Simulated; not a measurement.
**Bands, cutoff and cost in G0W0 for BiB (4H polytype) (P6_3mc)**

Aim: see how the G0W0 gap of BiB (4H polytype) (P6_3mc) on PBE moves with empty bands and screening cutoff, and what each rung costs.

Method: G0W0 on PBE, plane waves, PAW.

The structure was built from a prototype and need not be the compound's stable phase.

### Step 1. Set-up

The structure is hexagonal, space group P6_3mc (No. 186). The conventional cell has a = 3.896 Å, b = 3.896 Å, c = 12.760 Å, α = 90.00°, β = 90.00°, γ = 120.00°. Nearest to B lie 4 Bi at 2.38 to 2.39 Å. B has 4 Bi at 2.39 to 2.40 Å nearest. Nearest to Bi lie 4 B at 2.38 to 2.39 Å. Nearest to Bi lie 4 B at 2.39 to 2.40 Å. It derives from B1Bi1. Farther neighbours are not listed.

The structure was relaxed with PBE. The structure type comes from a generator and need not be one that this composition takes. The runs that relaxed it are not among those shown. Spin-orbit coupling is left out unless a step names it. The default PAW set here is soft_2. Its files were made with PBE.

### Step 2. 82 empty bands, screening to 36 eV

G0W0 replaces the xc potential by the self-energy, built once from these orbitals. Only a window of levels is corrected, while the sums run over the empty bands that the input names.

The input, input.yaml:

```yaml
crystal:
  lattice:
    - [3.8956272968, 0.0, 0.0]
    - [-1.9478136484, 3.3737122027, 0.0]
    - [0.0, 0.0, 12.7602919113]
  atoms:
    - { symbol: B, position: [0.0, 0.0, 0.0004571309] }
    - { symbol: B, position: [0.3333333333, 0.6666666667, 0.2494352804] }
    - { symbol: B, position: [0.0, 0.0, 0.5004571309] }
    - { symbol: B, position: [0.6666666667, 0.3333333333, 0.7494352804] }
    - { symbol: Bi, position: [0.0, 0.0, 0.187221663] }
    - { symbol: Bi, position: [0.3333333333, 0.6666666667, 0.4378859257] }
    - { symbol: Bi, position: [0.0, 0.0, 0.687221663] }
    - { symbol: Bi, position: [0.6666666667, 0.3333333333, 0.9378859257] }
kpoints:
  mp_grid: { grid: [6, 6, 2] }
hamiltonian:
  xc: pbe
scf:
  occupations: { method: fixed }
gw:
  n_empty_bands: 82
  ecut_chi: 36
  qp_bands: [v2, c2]
  qp_kpoints: band_edges
  screening: { model: contour_deformation }
```

The run is started by

```
$ dft run input.yaml --threads 8 --pin off --max-ram 17510MiB --backend cpu --events-out ev --progress --plain --runs-dir out
```

Numbers of over 12 decimals in the logs are rounded to 6 here.

Log:

```text
Engine: dft, aarch64-unknown-linux-gnu
Pseudopotentials: kind: paw
Pseudopotential: B, paw, valence charge 3, recommended cutoff 420 eV (normal), B.paw
Pseudopotential: Bi, paw, valence charge 15, recommended cutoff 420 eV (normal), Bi.paw
Functional definition: PBE
  parameter kappa = 0.804
  parameter beta = 0.066725
  exchange = pbe_x(kappa = kappa, mu = beta*pi^2/3)
  correlation = pbe_c(beta = beta)
Crystal: 8 atoms, lattice volume = 167.705 Å³
Basis set: ecut = 420 eV, 3319 PW (Γ)
Bands: 44, of which v1, the nominal top of the filled ones, is band 36 counted from 1 (35 counted from 0)
Symmetry: 12 space group operations
Space group: P63mc (ITA 186), of the structure as read, at distance tolerance 5.5e-5 Å
k-points: 14 of 72
Non-local potential: B, projectors of the file, l = 0: 2, l = 1: 2, l = 2: 1
Non-local potential: Bi, projectors of the file, l = 0: 2, l = 1: 2, l = 2: 2, l = 3: 2
PAW form: soft (Blöchl's): semilocal exchange-correlation on the pseudo side does not see the compensation charge
PAW one-centre angular grid: B, 110 points (default); XC on 64 Gauss nodes
PAW one-centre angular grid: Bi, 590 points (default); XC on 64 Gauss nodes
Initial density: superposition of atomic densities (neutral atoms: chi_scale 0, normalization atom), corrected by the library's trained network
Initial wavefunctions: pseudopotential atomic-orbital guess
Functional: x = pbe(κ = 0.804, μ = 0.219515), c = pbe(β = 0.066725)
SCF iter   1: F=—  HF=-50203.414258 eV  |F-HF|=—  |Δ(HF+E_count)|=         —  Δρ=2.15e-3  dr2=1.03e-2  ethr=1.77e-3  ⟨swp⟩=5.1  Hψ=2265  notcnv=0  defer=77
preconditioner: auto → Resta (q_TF=auto, 2.370 Å⁻¹)  ε∞=2.8  [insulator: Δε(μ)=0.193 eV  Ē_g=18.021 eV  n_scr=38 (ndim 8)  ℏωp=24.3 eV  f_vac=0.008  ε∞_Penn≈2.8]
SCF iter   2: F=—  HF=-50203.412769 eV  |F-HF|=—  |Δ(HF+E_count)|=   1.49e-3  Δρ=9.69e-4  dr2=1.67e-3  ethr=1.43e-5  ⟨swp⟩=2.6  Hψ=1212  notcnv=0  defer=83
SCF iter   3: F=—  HF=-50203.413816 eV  |F-HF|=—  |Δ(HF+E_count)|=   1.05e-3  Δρ=3.67e-4  dr2=2.56e-4  ethr=2.32e-6  ⟨swp⟩=2.0  Hψ=794  notcnv=0  defer=83
SCF iter   4: F=—  HF=-50203.414119 eV  |F-HF|=—  |Δ(HF+E_count)|=   3.04e-4  Δρ=8.16e-5  dr2=1.93e-5  ethr=3.55e-7  ⟨swp⟩=2.0  Hψ=816  notcnv=0  defer=83
SCF iter   5: F=—  HF=-50203.414144 eV  |F-HF|=—  |Δ(HF+E_count)|=   2.53e-5  Δρ=3.13e-5  dr2=3.51e-6  ethr=2.68e-8  ⟨swp⟩=2.0  Hψ=796  notcnv=0  defer=50
SCF iter   6: F=—  HF=-50203.414145 eV  |F-HF|=—  |Δ(HF+E_count)|=   9.73e-7  Δρ=1.27e-5  dr2=6.50e-7  ethr=4.87e-9  ⟨swp⟩=3.0  Hψ=1086  notcnv=0  defer=51
SCF iter   7: F=-50203.414146 eV  HF=-50203.414146 eV  |F-HF|=1.97e-8  |Δ(HF+E_count)|=   1.86e-7  Δρ=3.33e-6  dr2=3.52e-8  ethr=1.39e-10  ⟨swp⟩=9.1  Hψ=2319  notcnv=0
SCF 1 converged in 7 iterations: F = -50203.414146 eV  dr2 = 3.52e-8
  greatest PAW one-centre occupation: 0.987 electrons in one spin orbital (limit 2), on the Bi atom at site 7 (counted from 0), in its partial waves of l = 2
NSCF: frozen V_eff on 14 k-points
G₀W₀ screening: q 1/14
[... further progress lines ...]
SCF converged after 7 iterations
Free energy (F): -50203.414146 eV
Harris-Foulkes:  -50203.414146 eV  (|F-HF|=1.97e-8)
Internal energy: -50203.414146 eV  (E = F + TS)
E sigma→0 (E₀):  -50203.414146 eV
Fermi energy:    10.392892 eV
--- Per-component energies (eV) ---
  E_band       = -369.928945
  E_kinetic    = 1390.438238
  E_local      = -6246.404974  (includes V_loc(G=0)·N_el)
  E_nonlocal   = 2289.112934
  E_hartree    = 2039.037666
  E_xc         = -722.294026
  E_vxc        = -716.179043  (∫ρ·V_xc dr)
  E_paw        = -42975.467906  (= ΣΔE_a)
  E_vpaw       = -1164.969159  (= ΣTr[D̂ρ^β])
  E_aug_tail   = -0.001783  (compensation charges beyond the density's cutoff)
  E_ewald      = -5977.834295
  E_smearing   = -0.000000  (= −TS)
  E_closure    = 0.000000  (closes the sum)
  Σ components = -50203.414146   (vs F -50203.414146, Δ=0.00e0)
--- Band table (eV; the first three rows and the last of 14) ---
  k-point 0: bands = [... 32 lower, 9.4281, 10.2815, 10.3929, 10.3929, 10.5808, 10.6243, 10.9214, 11.2806, ... 4 higher]
  k-point 1: bands = [... 32 lower, 10.0344, 10.0344, 10.0344, 10.0344, 10.6925, 10.6925, 11.5004, 11.5004, ... 4 higher]
  k-point 2: bands = [... 32 lower, 8.8438, 8.8558, 9.7096, 9.8827, 11.6455, 11.7225, 11.8566, 12.4120, ... 4 higher]
  k-point 13: bands = [... 32 lower, 7.3287, 7.3287, 7.6884, 7.6884, 11.9053, 11.9053, 12.9300, 12.9300, ... 4 higher]
--- G₀W₀: contour deformation, 8 samples at zero and on the imaginary axis and 1 off it, 72 q-points, 82 empty bands' worth ---
  eigenvalues of the whole cell's RPA ε∞ on this k-mesh (on a slab, of 1 + 4πα/V) = 107.3779, 294.4251, 294.4251; static W/v taken at q = 0 is 0.003947
  bands read: the sum over 118 bands ends inside a degenerate multiplet in 2 slots, whose members it reads at an even weight; the widest, k=0: bands 118 to 119 (counted from 1) at 1/2 each
  gw.qp_kpoints: band_edges: 9 of 14 stored k-points solved, in 1 pass; an edge of the gap read off the rows below is read off those points alone
    valence top: of the k-points left out ik 8 came nearest to being solved in a further pass, in band 36 (counted from 1, as in the quasiparticle table): it holds the edge there only if its correction is more favourable than any solved in that band by at least 1.307 eV; those differ by 0.332 eV
    conduction bottom: of the k-points left out ik 9 came nearest to being solved in a further pass, in band 38 (counted from 1, as in the quasiparticle table): it holds the edge there only if its correction is more favourable than any solved in that band by at least 1.047 eV; those differ by 0.564 eV
  `?` marks the rows in doubt; gw_qp.tsv's column doubts and the gw_qp event give each row's grounds
    ik  band        ε_KS         Σx   Σc(E_QP)       V_xc       Z   E_QP_lin       E_QP  E_QP is
     0    35     10.3929   -14.7611     1.1636   -14.1571  0.7480    10.9416    10.9526  root
     0    36     10.3929   -14.7611     1.1636   -14.1571  0.7480    10.9416    10.9526  root
     0    37     10.5808   -11.0170    -2.8324   -14.5934  0.7502    11.3561    11.3249  root ?
     0    38     10.6243   -11.9411    -2.7314   -15.7021  0.7475    11.5551    11.6539  root
     1    35     10.0344   -14.7608     1.2933   -13.9753  0.7494    10.5338    10.5422  root
     1    36     10.0344   -14.7608     1.2933   -13.9753  0.7494    10.5338    10.5422  root
     1    37     10.6925   -10.3097    -3.0442   -14.0337  0.7508    11.4214    11.3724  root ?
     1    38     10.6925   -10.3097    -3.0442   -14.0337  0.7508    11.4214    11.3724  root ?
     2    35      9.7096   -14.4337     1.1835   -13.7156  0.7483    10.1666    10.1750  root
     2    36      9.8827   -14.8336     1.3683   -13.9574  0.7472    10.3655    10.3748  root
     2    37     11.6455    -9.4635    -3.2712   -13.4372  0.7446    12.3947    12.3480  root ?
     2    38     11.7225   -10.0427    -3.1980   -14.1016  0.7423    12.5446    12.5834  root ?
     3    35      9.5199   -14.8181     1.4986   -13.7590  0.7471     9.9525     9.9594  root
     3    36      9.5199   -14.8181     1.4986   -13.7590  0.7471     9.9525     9.9594  root
     3    37     11.5405    -9.3502    -3.2603   -13.2605  0.7486    12.2422    12.1905  root ?
     3    38     11.5405    -9.3502    -3.2603   -13.2605  0.7486    12.2422    12.1905  root ?
     4    35      8.6088   -14.4424     1.6378   -13.1125  0.7405     8.9121     8.9167  root
     4    36      9.0903   -14.9667     1.7218   -13.6408  0.7425     9.4794     9.4862  root
     4    37     11.1707    -8.5986    -3.2247   -12.3135  0.7547    11.6876    11.6608  root
     4    38     11.2531    -9.7483    -3.1737   -13.5794  0.7500    11.9615    11.9106  root ?
     5    35      8.7273   -14.9401     1.8491   -13.4370  0.7412     9.0686     9.0733  root
     5    36      8.7273   -14.9401     1.8491   -13.4370  0.7412     9.0686     9.0733  root
     5    37     11.0978    -8.9274    -3.1614   -12.6168  0.7547    11.6590    11.6257  root
     5    38     11.0978    -8.9274    -3.1614   -12.6168  0.7547    11.6590    11.6257  root
     6    35      8.3788   -14.7436     1.8710   -13.1765  0.7376     8.6781     8.6827  root
     6    36      8.7657   -15.0136     1.8628   -13.5118  0.7402     9.1206     9.1266  root
     6    37     10.8297    -9.9193    -3.0466   -13.5748  0.7540    11.4855    11.4386  root ?
     6    38     10.9294    -8.8093    -3.1997   -12.5022  0.7560    11.4505    11.4225  root
     7    35      8.4039   -14.9864     1.9902   -13.3088  0.7381     8.7125     8.7165  root
     7    36      8.4039   -14.9864     1.9902   -13.3088  0.7381     8.7125     8.7165  root
     7    37     11.1602    -8.5351    -3.2954   -12.3252  0.7544    11.6824    11.6549  root
     7    38     11.1602    -8.5351    -3.2954   -12.3252  0.7544    11.6824    11.6549  root
    13    35      7.6884   -14.8741     2.2091   -12.8922  0.7270     7.9128     7.9157  root
    13    36      7.6884   -14.8741     2.2091   -12.8922  0.7270     7.9128     7.9157  root
    13    37     11.9053    -7.8678    -3.4845   -11.8182  0.7540    12.3955    12.3713  root
    13    38     11.9053    -7.8678    -3.4845   -11.8182  0.7540    12.3955    12.3713  root
```

It took 30 s on 8 threads of Arm Neoverse V2, shared host; peak memory 1.2 GiB; 3.4 min of CPU time.

This step gave:

* bands summed: 118
* RPA ε∞ on this mesh (eigenvalues): 107.4, 294.4, 294.4
* plane waves in the screening matrix: 67
* q-points in the mesh: 72
* G0W0 gap on the mesh: 0.3723 eV
* k of the valence top: 0, 0, 0
* k of the conduction bottom: 0, 0, 0
* starting gap on the mesh: 0.1879 eV
* Z at the valence top: 0.7480
* Z at the conduction bottom: 0.7502
* least direct G0W0 gap on the computed points: 0.3723 eV

The gap on the mesh goes from 0.19 eV to 0.37 eV, a correction of +0.18 eV. The program marks an edge row as in doubt. Between the two edge states, bare exchange in place of the xc potential would open the gap by 4.18 eV, and correlation takes back 4.00 eV.

### Step 3. 232 empty bands, screening to 72 eV

Bands and screening cutoff are moved together, since each hides the error of the other.

input.yaml, as its differences from that of step 2:

```diff
@@ -21,4 +21,4 @@
 gw:
-  n_empty_bands: 82
-  ecut_chi: 36
+  n_empty_bands: 232
+  ecut_chi: 72
   qp_bands: [v2, c2]
```

Log:

```text
[...]
Crystal: 8 atoms, lattice volume = 167.705 Å³
Basis set: ecut = 420 eV, 3319 PW (Γ)
Bands: 44, of which v1, the nominal top of the filled ones, is band 36 counted from 1 (35 counted from 0)
Symmetry: 12 space group operations
[...]
k-points: 14 of 72
[...]
SCF iter   1: F=—  HF=-50203.414258 eV  |F-HF|=—  |Δ(HF+E_count)|=         —  Δρ=2.15e-3  dr2=1.03e-2  ethr=1.77e-3  ⟨swp⟩=5.1  Hψ=2265  notcnv=0  defer=77
[...]
SCF iter   7: F=-50203.414146 eV  HF=-50203.414146 eV  |F-HF|=1.97e-8  |Δ(HF+E_count)|=   1.86e-7  Δρ=3.33e-6  dr2=3.52e-8  ethr=1.39e-10  ⟨swp⟩=9.1  Hψ=2319  notcnv=0
SCF 1 converged in 7 iterations: F = -50203.414146 eV  dr2 = 3.52e-8
[...]
NSCF: frozen V_eff on 14 k-points
G₀W₀ screening: q 1/14
[... further progress lines ...]
SCF converged after 7 iterations
Free energy (F): -50203.414146 eV
[...]
Internal energy: -50203.414146 eV  (E = F + TS)
E sigma→0 (E₀):  -50203.414146 eV
Fermi energy:    10.392892 eV
[...]
--- Band table (eV; the first three rows and the last of 14) ---
  k-point 0: bands = [... 32 lower, 9.4281, 10.2815, 10.3929, 10.3929, 10.5808, 10.6243, 10.9214, 11.2806, ... 4 higher]
  k-point 1: bands = [... 32 lower, 10.0344, 10.0344, 10.0344, 10.0344, 10.6925, 10.6925, 11.5004, 11.5004, ... 4 higher]
  k-point 2: bands = [... 32 lower, 8.8438, 8.8558, 9.7096, 9.8827, 11.6455, 11.7225, 11.8566, 12.4120, ... 4 higher]
  k-point 13: bands = [... 32 lower, 7.3287, 7.3287, 7.6884, 7.6884, 11.9053, 11.9053, 12.9300, 12.9300, ... 4 higher]
[...]
0    35     10.3929   -14.7611     0.6341   -14.1571  0.7390    10.4230    10.4231  root
     0    36     10.3929   -14.7611     0.6341   -14.1571  0.7390    10.4230    10.4231  root
     0    37     10.5808   -11.0170    -3.2682   -14.5934  0.7405    10.8973    10.8891  root
     0    38     10.6243   -11.9411    -3.3491   -15.7021  0.7360    11.0534    11.0362  root
     1    35     10.0344   -14.7608     0.7838   -13.9753  0.7408    10.0327    10.0327  root
     1    36     10.0344   -14.7608     0.7838   -13.9753  0.7408    10.0327    10.0327  root
     1    37     10.6925   -10.3097    -3.4366   -14.0337  0.7420    10.9865    10.9800  root
     1    38     10.6925   -10.3097    -3.4366   -14.0337  0.7420    10.9865    10.9800  root
[...]
13    35      7.6884   -14.8741     1.8073   -12.8922  0.7216     7.5108     7.5138  root
    13    36      7.6884   -14.8741     1.8073   -12.8922  0.7216     7.5108     7.5138  root
    13    37     11.9053    -7.8678    -3.8288   -11.8182  0.7482    12.0280    12.0270  root
    13    38     11.9053    -7.8678    -3.8288   -11.8182  0.7482    12.0280    12.0270  root
```

It took 1.8 min on 8 threads; peak memory 2.7 GiB.

This step gave:

```yaml
bands_summed: 268
rpa_eps_infinity_on_this_mesh_eigenvalues: 103.8, 284.0, 284.0
plane_waves_in_the_screening_matrix: 227
q_points_in_the_mesh: 72
g0w0_gap_on_the_mesh: 0.4660 eV
k_of_the_valence_top: 0, 0, 0
k_of_the_conduction_bottom: 0, 0, 0
starting_gap_on_the_mesh: 0.1879 eV
z_at_the_valence_top: 0.7390
z_at_the_conduction_bottom: 0.7405
least_direct_g0w0_gap_on_the_computed_points: 0.4660 eV
```

Against the run with 6×6×2 mesh, 82 empty bands, screening to 36 eV, the gap moves by +0.09 eV.

(Continued in part 2 of 2.)

[Paths, hosts, dates, memory and timing lines, banners, echoed tables and standing remarks are left out of the program output.]

[Logs are printed without paths, hosts, clocks, repeated set-up lines and the standing remarks that a program may print on its own settings, such as how far it seeks lower states.]

[Runs of the session that timed out or met a known fault of the program may be left out.]

[Cells called generated may have been cut or substituted from an entry of the Crystallography Open Database or the Materials Project.]

[Hosts, paths, dates, database ids (printed as entryN), source tags and the programs' standing remarks are cut or masked in the printed files.]
